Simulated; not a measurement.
**Simulated STM of Pb(111)-(√3×√3)R30°-Cu surface alloy**

What would an STM show on Pb(111)-(√3×√3)R30°-Cu surface alloy at several biases?

Program: an electronic-structure code. Level of theory: plane-wave DFT, PBE, built-in PAW, in the first sound run; inputs show where later runs differ. Results are calculated unless marked as measured.

## (1) The structure

The cell holds 12 atoms: 11 Pb and 1 Cu. Cell: a = 6.062 Å, b = 6.062 Å, c = 25.874 Å, α = 90.0°, β = 90.0°, γ = 60.0°. Vacuum lies along c.

## (2) Relaxation

The structure is relaxed first, because levels and dipoles at a surface follow the positions of the outer atoms.

Contents of input.yaml:

```yaml
crystal:
  lattice:
    - [6.0624871134, 0.0, 0.0]
    - [3.0312435567, 5.2502678503, 0.0]
    - [0.0, 0.0, 25.8736514975]
  atoms:
    - { symbol: Pb, position: [0.0, 0.0, 0.3285195366] }
    - { symbol: Pb, position: [0.33333333, 0.33333333, 0.3285195366] }
    - { symbol: Pb, position: [0.66666667, 0.66666667, 0.3285195366] }
    - { symbol: Pb, position: [0.0, 0.66666667, 0.4389749098] }
    - { symbol: Pb, position: [0.33333333, 0.0, 0.4389749098] }
    - { symbol: Pb, position: [0.66666667, 0.33333333, 0.4389749098] }
    - { symbol: Pb, position: [0.0, 0.33333333, 0.549430283] }
    - { symbol: Pb, position: [0.33333333, 0.66666667, 0.549430283] }
    - { symbol: Pb, position: [0.66666667, 0.0, 0.549430283] }
    - { symbol: Pb, position: [0.0, 0.0, 0.6598856562] }
    - { symbol: Pb, position: [0.33333333, 0.33333333, 0.6598856562] }
    - { symbol: Cu, position: [0.66666667, 0.66666667, 0.6714804634] }
kpoints:
  mp_grid: { grid: [5, 5, 1] }
hamiltonian:
  xc: pbe
scf:
  occupations: { method: fermi_dirac, width: 0.1 }
  convergence: { dr2_threshold: 1.0e-08 }
efield:
  axis: 3
  dipole_correction: true
  ramp_position: 0.97
  ramp_width: 0.06
relax:
  f_tol: 0.015
  max_steps: 90
  constraints: [{ sites: [0, 1, 2, 3, 4, 5] }]
output:
  write_potential: true
  write_density: true
  volumetric_format: npy
```

Run with:

```sh
dft run input.yaml --threads 8 --pin off --max-ram 12288MiB --backend cpu --events-out ev --progress --plain --runs-dir out
```

Numbers of over 12 decimals in the logs are rounded to 6 here.

What it wrote:

```text
Engine: dft, aarch64-unknown-linux-gnu
Pseudopotentials: kind: paw
Pseudopotential: Pb, paw, valence charge 14, recommended cutoff 420 eV (normal), Pb.paw
Pseudopotential: Cu, paw, valence charge 19, recommended cutoff 420 eV (normal), Cu.paw
Functional definition: PBE
  parameter kappa = 0.804
  parameter beta = 0.066725
  exchange = pbe_x(kappa = kappa, mu = beta*pi^2/3)
  correlation = pbe_c(beta = beta)
Crystal: 12 atoms, lattice volume = 823.550 Å³
Basis set: ecut = 420 eV, 16089 PW (Γ), exchange–correlation on 90×90×360 points (8 copies of the dense FFT grid, shifted against one another)
Bands: 104, of which v1, the nominal top of the filled ones, is band 87 counted from 1 (86 counted from 0)
Symmetry: 6 space group operations
Space group: P31m (ITA 157), of the structure as read, at distance tolerance 9.4e-5 Å
k-points: 5 of 25 (time reversal used)
Non-local potential: Pb, projectors of the file, l = 0: 2, l = 1: 2, l = 2: 2, l = 3: 2
Non-local potential: Cu, projectors of the file, l = 0: 3, l = 1: 2, l = 2: 3, l = 3: 1
PAW form: soft (Blöchl's): semilocal exchange-correlation on the pseudo side does not see the compensation charge
PAW one-centre angular grid: Pb, 590 points (default); XC on 64 Gauss nodes
PAW one-centre angular grid: Cu, 590 points (default); XC on 64 Gauss nodes
Initial density: superposition of atomic densities (neutral atoms: chi_scale 0, normalization atom), corrected by the library's trained network
Initial wavefunctions: pseudopotential atomic-orbital guess
Functional: x = pbe(κ = 0.804, μ = 0.219515), c = pbe(β = 0.066725)
SCF iter   1: F=—  HF=-137593.079161 eV  |F-HF|=—  |Δ(HF+E_count)|=         —  Δρ=1.37e-3  dr2=5.30e-1  ethr=1.77e-3  p=-0.042 e·Å  D=-9.30e-3 V/Å  ΔV_dip=0.24 eV  dr2_dipole=3.08e-1  V_vac-E_F(+/−)=4.01/3.77 eV  ⟨swp⟩=8.2  Hψ=2143  notcnv=0  defer=1
efield: sawtooth ramp at fractional position 0.9700 (set: `efield.ramp_position`, or a place that a band, a saddle search or an elastic batch's reference lends), width 0.0600; the density the first Hamiltonian is built on has a dipole p = -0.042 e·Å; the dipole correction subtracts the counter field D = -9.30e-3 V/Å, which shifts the + side's vacuum level by +0.24 eV against the − side's; the planar-averaged density in the ramp window peaks in size at 2.3e-5 e/Å³
preconditioner: auto → LDOS  [metal: Δε(μ)=0.071 eV  Ē_g=14.902 eV  σ=0.100 eV  W_gap=0.17  n_scr=124 (ndim 8)  ℏωp=16.6 eV  f_vac=0.513  D(μ)=7.18/eV (n_scr^D=28)  β→1.0]
SCF iter   2: F=—  HF=-137593.066962 eV  |F-HF|=—  |Δ(HF+E_count)|=   1.22e-2  Δρ=8.01e-4  dr2=7.58e-3  ethr=3.06e-4  p=-0.065 e·Å  D=-1.42e-2 V/Å  ΔV_dip=0.37 eV  dr2_dipole=6.64e-4  V_vac-E_F(+/−)=4.13/3.76 eV  ⟨swp⟩=2.2  Hψ=655  notcnv=0  defer=5
SCF iter   3: F=—  HF=-137593.067936 eV  |F-HF|=—  |Δ(HF+E_count)|=   9.74e-4  Δρ=1.36e-3  dr2=1.09e-2  ethr=4.38e-6  p=-0.053 e·Å  D=-1.17e-2 V/Å  ΔV_dip=0.30 eV  dr2_dipole=5.74e-4  V_vac-E_F(+/−)=4.10/3.80 eV  ⟨swp⟩=2.6  Hψ=987  notcnv=0  defer=5
SCF iter   4: F=—  HF=-137593.066681 eV  |F-HF|=—  |Δ(HF+E_count)|=   1.26e-3  Δρ=9.21e-4  dr2=4.44e-3  ethr=4.38e-6  p=-0.056 e·Å  D=-1.22e-2 V/Å  ΔV_dip=0.32 eV  dr2_dipole=1.51e-4  V_vac-E_F(+/−)=4.12/3.80 eV  ⟨swp⟩=2.0  Hψ=967  notcnv=0  defer=5
SCF iter   5: F=—  HF=-137593.065932 eV  |F-HF|=—  |Δ(HF+E_count)|=   7.48e-4  Δρ=1.76e-4  dr2=1.91e-4  ethr=2.56e-6  p=-0.055 e·Å  D=-1.22e-2 V/Å  ΔV_dip=0.31 eV  dr2_dipole=4.94e-6  V_vac-E_F(+/−)=4.11/3.80 eV  ⟨swp⟩=2.0  Hψ=1018  notcnv=0  defer=5
SCF iter   6: F=—  HF=-137593.065913 eV  |F-HF|=—  |Δ(HF+E_count)|=   1.92e-5  Δρ=4.52e-5  dr2=1.20e-5  ethr=1.11e-7  p=-0.055 e·Å  D=-1.20e-2 V/Å  ΔV_dip=0.31 eV  dr2_dipole=2.71e-8  V_vac-E_F(+/−)=4.11/3.80 eV  ⟨swp⟩=2.0  Hψ=588  notcnv=0  defer=5
SCF iter   7: F=—  HF=-137593.066009 eV  |F-HF|=—  |Δ(HF+E_count)|=   9.62e-5  Δρ=6.60e-6  dr2=3.11e-7  ethr=6.92e-9  p=-0.055 e·Å  D=-1.20e-2 V/Å  ΔV_dip=0.31 eV  dr2_dipole=1.18e-9  V_vac-E_F(+/−)=4.11/3.80 eV  ⟨swp⟩=2.0  Hψ=947  notcnv=0  defer=5
SCF iter   8: F=—  HF=-137593.066010 eV  |F-HF|=—  |Δ(HF+E_count)|=   1.35e-7  Δρ=1.80e-6  dr2=3.21e-8  ethr=1.80e-10  p=-0.055 e·Å  D=-1.20e-2 V/Å  ΔV_dip=0.31 eV  dr2_dipole=7.96e-9  V_vac-E_F(+/−)=4.11/3.80 eV  ⟨swp⟩=2.0  Hψ=955  notcnv=0  defer=5
SCF iter   9: F=-137593.066010 eV  HF=-137593.066010 eV  |F-HF|=2.56e-9  |Δ(HF+E_count)|=   3.05e-8  Δρ=8.73e-7  dr2=5.55e-9  ethr=5.78e-12  p=-0.055 e·Å  D=-1.20e-2 V/Å  ΔV_dip=0.31 eV  dr2_dipole=2.47e-10  V_vac-E_F(+/−)=4.11/3.80 eV  ⟨swp⟩=9.6  Hψ=3441  notcnv=0
SCF 1 converged in 9 iterations: F = -137593.066010 eV  dr2 = 5.55e-9
  greatest PAW one-centre occupation: 1.000 electrons in one spin orbital (limit 2), on the Cu atom at site 11 (counted from 0), in its partial waves of l = 0
relax step   1: F+E_penalty+E_count = -137593.06600957 eV  Δ(F+E_penalty+E_count) = +0.000e0 eV  max|allowed force component| = 5.946e-1 eV/Å  Δτ_max = 0.0000 Å  (9 SCF iters, accepted)
Initial density: handed on by an earlier stage of this run
Initial wavefunctions: those handed on with the density
iter 1 solved again at ethr=8.08e-5 eV; its pass at ethr=3.10e-3 eV (dr2=1.40e-1 eV) is discarded
SCF iter   1: F=—  HF=-137593.290984 eV  |F-HF|=—  |Δ(HF+E_count)|=         —  Δρ=4.61e-3  dr2=1.38e-1  ethr=8.08e-5  p=-0.055 e·Å  D=-1.20e-2 V/Å  ΔV_dip=0.31 eV  dr2_dipole=1.17e-2  V_vac-E_F(+/−)=4.10/3.79 eV  ⟨swp⟩=1.0  Hψ=2000  notcnv=0  defer=2
efield: sawtooth ramp at fractional position 0.9700 (set: `efield.ramp_position`, or a place that a band, a saddle search or an elastic batch's reference lends), width 0.0600; the density the first Hamiltonian is built on has a dipole p = -0.055 e·Å; the dipole correction subtracts the counter field D = -1.20e-2 V/Å, which shifts the + side's vacuum level by +0.31 eV against the − side's; the planar-averaged density in the ramp window peaks in size at 2.0e-6 e/Å³
preconditioner: auto → LDOS  [metal: Δε(μ)=0.033 eV  Ē_g=14.899 eV  σ=0.100 eV  W_gap=0.08  n_scr=124 (ndim 8)  ℏωp=16.6 eV  f_vac=0.512  D(μ)=7.25/eV (n_scr^D=28)  β→1.0]
SCF iter   2: F=—  HF=-137593.293961 eV  |F-HF|=—  |Δ(HF+E_count)|=   2.98e-3  Δρ=5.24e-3  dr2=1.28e-1  ethr=8.00e-5  p=-0.053 e·Å  D=-1.16e-2 V/Å  ΔV_dip=0.30 eV  dr2_dipole=2.05e-3  V_vac-E_F(+/−)=4.09/3.79 eV  ⟨swp⟩=2.0  Hψ=1027  notcnv=0  defer=2
SCF iter   3: F=—  HF=-137593.269412 eV  |F-HF|=—  |Δ(HF+E_count)|=   2.45e-2  Δρ=7.45e-4  dr2=7.89e-3  ethr=7.40e-5  p=-0.047 e·Å  D=-1.04e-2 V/Å  ΔV_dip=0.27 eV  dr2_dipole=1.16e-3  V_vac-E_F(+/−)=4.06/3.79 eV  ⟨swp⟩=2.0  Hψ=1087  notcnv=0  defer=3
[...]
SCF 3 converged in 9 iterations: F = -137593.429703 eV  dr2 = 8.96e-9
relax step   3: F+E_penalty+E_count = -137593.42970346 eV  Δ(F+E_penalty+E_count) = -1.602e-1 eV  max|allowed force component| = 5.936e-1 eV/Å  Δτ_max = 0.1955 Å  (9 SCF iters, accepted)
[...]
relax step   4: F+E_penalty+E_count = -137593.57424415 eV  Δ(F+E_penalty+E_count) = -1.445e-1 eV  max|allowed force component| = 5.217e-1 eV/Å  Δτ_max = 0.1952 Å  (9 SCF iters, accepted)
[...]
relax step   5: F+E_penalty+E_count = -137593.67048554 eV  Δ(F+E_penalty+E_count) = -9.624e-2 eV  max|allowed force component| = 2.630e-1 eV/Å  Δτ_max = 0.1950 Å  (10 SCF iters, accepted)
[...]
relax step   6: F+E_penalty+E_count = -137593.69739592 eV  Δ(F+E_penalty+E_count) = -2.691e-2 eV  max|allowed force component| = 6.154e-2 eV/Å  Δτ_max = 0.1839 Å  (9 SCF iters, accepted)
[...]
relax step   7: F+E_penalty+E_count = -137593.69818340 eV  Δ(F+E_penalty+E_count) = -7.875e-4 eV  max|allowed force component| = 6.112e-2 eV/Å  Δτ_max = 0.0319 Å  (8 SCF iters, accepted)
SCF iter   1: F=—  HF=-137593.699338 eV  |F-HF|=—  |Δ(HF+E_count)|=         —  Δρ=3.34e-4  dr2=6.93e-4  ethr=1.80e-6  p=-0.012 e·Å  D=-2.61e-3 V/Å  ΔV_dip=0.07 eV  dr2_dipole=3.05e-5  V_vac-E_F(+/−)=3.84/3.77 eV  ⟨swp⟩=3.0  Hψ=1259  notcnv=0  defer=6
efield: sawtooth ramp at fractional position 0.9700 (set: `efield.ramp_position`, or a place that a band, a saddle search or an elastic batch's reference lends), width 0.0600; the density the first Hamiltonian is built on has a dipole p = -0.012 e·Å; the dipole correction subtracts the counter field D = -2.61e-3 V/Å, which shifts the + side's vacuum level by +0.07 eV against the − side's; the planar-averaged density in the ramp window peaks in size at 2.0e-6 e/Å³
preconditioner: auto → LDOS  [metal: Δε(μ)=0.070 eV  Ē_g=14.951 eV  σ=0.100 eV  W_gap=0.17  n_scr=124 (ndim 8)  ℏωp=16.6 eV  f_vac=0.517  D(μ)=7.90/eV (n_scr^D=40)  β→1.0]
SCF iter   2: F=—  HF=-137593.699420 eV  |F-HF|=—  |Δ(HF+E_count)|=   8.21e-5  Δρ=5.08e-4  dr2=1.20e-3  ethr=4.01e-7  p=-0.012 e·Å  D=-2.67e-3 V/Å  ΔV_dip=0.07 eV  dr2_dipole=1.57e-6  V_vac-E_F(+/−)=3.84/3.77 eV  ⟨swp⟩=2.0  Hψ=1040  notcnv=0  defer=6
SCF iter   3: F=—  HF=-137593.699219 eV  |F-HF|=—  |Δ(HF+E_count)|=   2.01e-4  Δρ=3.74e-5  dr2=1.99e-5  ethr=4.01e-7  p=-0.012 e·Å  D=-2.68e-3 V/Å  ΔV_dip=0.07 eV  dr2_dipole=6.52e-6  V_vac-E_F(+/−)=3.84/3.77 eV  ⟨swp⟩=2.0  Hψ=945  notcnv=0  defer=6
SCF iter   4: F=—  HF=-137593.699213 eV  |F-HF|=—  |Δ(HF+E_count)|=   5.38e-6  Δρ=9.45e-6  dr2=2.77e-6  ethr=1.15e-8  p=-0.012 e·Å  D=-2.71e-3 V/Å  ΔV_dip=0.07 eV  dr2_dipole=8.57e-7  V_vac-E_F(+/−)=3.84/3.77 eV  ⟨swp⟩=2.0  Hψ=961  notcnv=0  defer=6
SCF iter   5: F=—  HF=-137593.699313 eV  |F-HF|=—  |Δ(HF+E_count)|=   9.99e-5  Δρ=3.49e-6  dr2=2.24e-7  ethr=1.60e-9  p=-0.012 e·Å  D=-2.71e-3 V/Å  ΔV_dip=0.07 eV  dr2_dipole=3.39e-8  V_vac-E_F(+/−)=3.84/3.77 eV  ⟨swp⟩=2.0  Hψ=609  notcnv=0  defer=6
SCF iter   6: F=—  HF=-137593.699313 eV  |F-HF|=—  |Δ(HF+E_count)|=   1.29e-7  Δρ=1.58e-6  dr2=2.56e-8  ethr=1.30e-10  p=-0.012 e·Å  D=-2.71e-3 V/Å  ΔV_dip=0.07 eV  dr2_dipole=2.39e-9  V_vac-E_F(+/−)=3.84/3.77 eV  ⟨swp⟩=2.0  Hψ=823  notcnv=0  defer=6
SCF iter   7: F=-137593.699313 eV  HF=-137593.699313 eV  |F-HF|=1.71e-8  |Δ(HF+E_count)|=   9.95e-9  Δρ=4.11e-7  dr2=2.28e-9  ethr=5.78e-12  p=-0.012 e·Å  D=-2.71e-3 V/Å  ΔV_dip=0.07 eV  dr2_dipole=1.15e-11  V_vac-E_F(+/−)=3.84/3.77 eV  ⟨swp⟩=9.0  Hψ=3414  notcnv=0
SCF 8 converged in 7 iterations: F = -137593.699313 eV  dr2 = 2.28e-9
relax step   8: F+E_penalty+E_count = -137593.69931347 eV  Δ(F+E_penalty+E_count) = -1.130e-3 eV  max|allowed force component| = 2.690e-3 eV/Å  Δτ_max = 0.0116 Å  (7 SCF iters, accepted)
NSCF: frozen V_eff on 5 k-points
the band table was solved once a step of the walk had ended and its energy, with any forces and stress, was formed, with the checks that follow a solve (2484 applications of the Hamiltonian). They found nothing against the state; the energy, forces and stress were not computed again (output.eigenvalues in the input reference)
SCF converged after 7 iterations
Free energy (F): -137593.699313 eV
Harris-Foulkes:  -137593.699313 eV  (|F-HF|=1.71e-8)
Internal energy: -137593.453648 eV  (E = F + TS)
E sigma→0 (E₀):  -137593.576481 eV
Entropy (-TS):   -0.245665 eV (-20.472 meV/atom)
Fermi energy:    2.463846 eV
Dipole field:    D = -0.002710 V/Å  (p = -0.012336 e·Å, saw-weighted, corrected)
Work function:   Φ+ = 3.8421 eV   Φ− = 3.7720 eV
Levels:          The Fermi level and band energies are counted from a zero that moves with the ramp; work functions are not
--- Per-component energies (eV) ---
  E_band       = -2319.329522
  E_kinetic    = 3470.637263
  E_local      = -135745.944452  (includes V_loc(G=0)·N_el)
  E_nonlocal   = 4243.626547
  E_hartree    = 65712.680695
  E_xc         = -2510.706131
  E_vxc        = -1562.796199  (∫ρ·V_xc dr)
  E_paw        = -116132.750367  (= ΣΔE_a)
  E_vpaw       = -4150.215563  (= ΣTr[D̂ρ^β])
  E_aug_tail   = 0.000787  (compensation charges beyond the density's cutoff)
  E_efield     = 0.000017  (sawtooth field / dipole correction)
  E_vefield    = -0.004573  (∫n·V_field dr)
  E_ewald      = 43369.001993
  E_smearing   = -0.245665  (= −TS)
  E_closure    = -0.000000  (closes the sum)
  Σ components = -137593.699313   (vs F -137593.699313, Δ=0.00e0)
--- Forces (eV/Å), atoms counted from 1 ---
  atom   1  Pb     0.00000000    -0.00000000     0.17647466
  atom   2  Pb     0.00000000     0.00000000     0.17647466
  atom   3  Pb     0.00000000     0.00000000     0.14494395
  atom   4  Pb    -0.03814358     0.00000000    -0.16739903
  atom   5  Pb     0.01907179    -0.03303331    -0.16739903
  atom   6  Pb     0.01907179     0.03303331    -0.16739903
  atom   7  Pb     0.00034017    -0.00058920    -0.00108100
  atom   8  Pb    -0.00068035     0.00000000    -0.00108100
  atom   9  Pb     0.00034017     0.00058920    -0.00108100
  atom  10  Pb    -0.00000000     0.00000000     0.00269026
  atom  11  Pb    -0.00000000    -0.00000000     0.00269026
  atom  12  Cu     0.00000000     0.00000000     0.00216144
  max |Σ_I F_I| component: 4.88e-6 eV/Å
--- Band table (eV; the first three rows and the last of 5) ---
  k-point 0: bands = [... 83 lower, 1.2607, 1.2806, 1.2806, 1.4340, 1.6522, 1.6522, 2.3194, 2.3194, ... 13 higher]
  k-point 1: bands = [... 83 lower, 1.3071, 1.4512, 1.6856, 2.3299, 2.4262, 2.5949, 2.9777, 3.2309, ... 13 higher]
  k-point 2: bands = [... 83 lower, 1.7101, 2.0381, 2.3547, 3.2061, 3.2882, 3.5236, 3.6914, 3.9567, ... 13 higher]
  k-point 4: bands = [... 83 lower, 1.9029, 1.9441, 2.1941, 2.4955, 2.5882, 2.9987, 3.3611, 3.5765, ... 13 higher]
--- Relaxed structure (8 steps of the walk, 8 accepted, 0 SCFs on fresh bases) ---
  F+E_penalty+E_count = -137593.69931347 eV   max|allowed force component| = 2.690e-3 eV/Å
  atoms:
    - { symbol: Pb, position: [0.0, 0.0, 0.3285195366] }
    - { symbol: Pb, position: [0.333333, 0.333333, 0.3285195366] }
    - { symbol: Pb, position: [0.666667, 0.666667, 0.3285195366] }
    - { symbol: Pb, position: [1.6666666380338313e-9, 0.666667, 0.4389749098] }
    - { symbol: Pb, position: [0.333333, 1.6666666750412651e-9, 0.4389749098] }
    - { symbol: Pb, position: [0.666667, 0.333333, 0.4389749098] }
    - { symbol: Pb, position: [0.00528657, 0.328047, 0.559698] }
    - { symbol: Pb, position: [0.328047, 0.666667, 0.559698] }
    - { symbol: Pb, position: [0.666667, 0.00528657, 0.559698] }
    - { symbol: Pb, position: [9.089517149543838e-19, 0, 0.665641] }
    - { symbol: Pb, position: [0.333333, 0.333333, 0.665641] }
    - { symbol: Cu, position: [0.666667, 0.666667, 0.634437] }
```

The job ended after 83 s (8 threads of Arm Neoverse N1, shared host; peak memory 2.3 GiB; 11 min of CPU time).

Step by step:

| step | energy less that of the first step (eV) | largest force component (eV/Å) |
| --- | --- | --- |
| 1 | 0.0000 | 0.5946 |
| 2 | -0.2035 | 0.5820 |
| 3 | -0.3637 | 0.5936 |
| 4 | -0.5082 | 0.5217 |
| 5 | -0.6045 | 0.2630 |
| 6 | -0.6314 | 0.0615 |
| 7 | -0.6322 | 0.0611 |
| 8 | -0.6333 | 0.0027 |

The run keeps the 6 symmetry operations that it works with, so distortions that break them were not tested.

The atoms that moved most (Å):

| atom | dx | dy | dz | length |
| --- | --- | --- | --- | --- |
| Cu12 | 0.000 | 0.000 | -0.958 | 0.958 |
| Pb7 | 0.016 | -0.028 | 0.266 | 0.268 |
| Pb8 | -0.032 | 0.000 | 0.266 | 0.268 |
| Pb9 | 0.016 | 0.028 | 0.266 | 0.268 |
| Pb11 | 0.000 | 0.000 | 0.149 | 0.149 |
| Pb10 | 0.000 | 0.000 | 0.149 | 0.149 |

Final coordinates:

```cif
data_structure
_symmetry_space_group_name_H-M 'P 1'
_symmetry_Int_Tables_number 1
_cell_length_a 6.0625
_cell_length_b 6.0625
_cell_length_c 25.8737
_cell_angle_alpha 90.000
_cell_angle_beta 90.000
_cell_angle_gamma 60.000
_cell_volume 823.55
loop_
_atom_site_label
_atom_site_type_symbol
_atom_site_fract_x
_atom_site_fract_y
_atom_site_fract_z
_atom_site_occupancy
Pb1 Pb 0.00000 0.00000 0.32852 1
Pb2 Pb 0.33333 0.33333 0.32852 1
Pb3 Pb 0.66667 0.66667 0.32852 1
Pb4 Pb 0.00000 0.66667 0.43897 1
Pb5 Pb 0.33333 0.00000 0.43897 1
Pb6 Pb 0.66667 0.33333 0.43897 1
Pb7 Pb 0.00529 0.32805 0.55970 1
Pb8 Pb 0.32805 0.66667 0.55970 1
Pb9 Pb 0.66667 0.00529 0.55970 1
Pb10 Pb 0.00000 0.00000 0.66564 1
Pb11 Pb 0.33333 0.33333 0.66564 1
Cu12 Cu 0.66667 0.66667 0.63444 1
```

This step gave:

```
energy at zero smearing        : -137593.5765 eV
work function, upper face      : 3.842 eV
work function, lower face      : 3.772 eV
dipole along the normal        : -0.01234 e·Å
step between the vacuum levels : 0.07014 eV
```

The relaxation took 8 steps and lowered the energy by 0.63 eV; the largest force on the free atoms ends at 0.0027 eV/Å.

The work function of the upper face is 3.84 eV.

[end of part 1 of 4]

[Logs are printed without paths, hosts, clocks, repeated set-up lines and the standing remarks that a program may print on its own settings, such as how far it seeks lower states.]

[Hosts, paths, dates, database ids (printed as entryN), source tags and the programs' standing remarks are cut or masked in the printed files.]
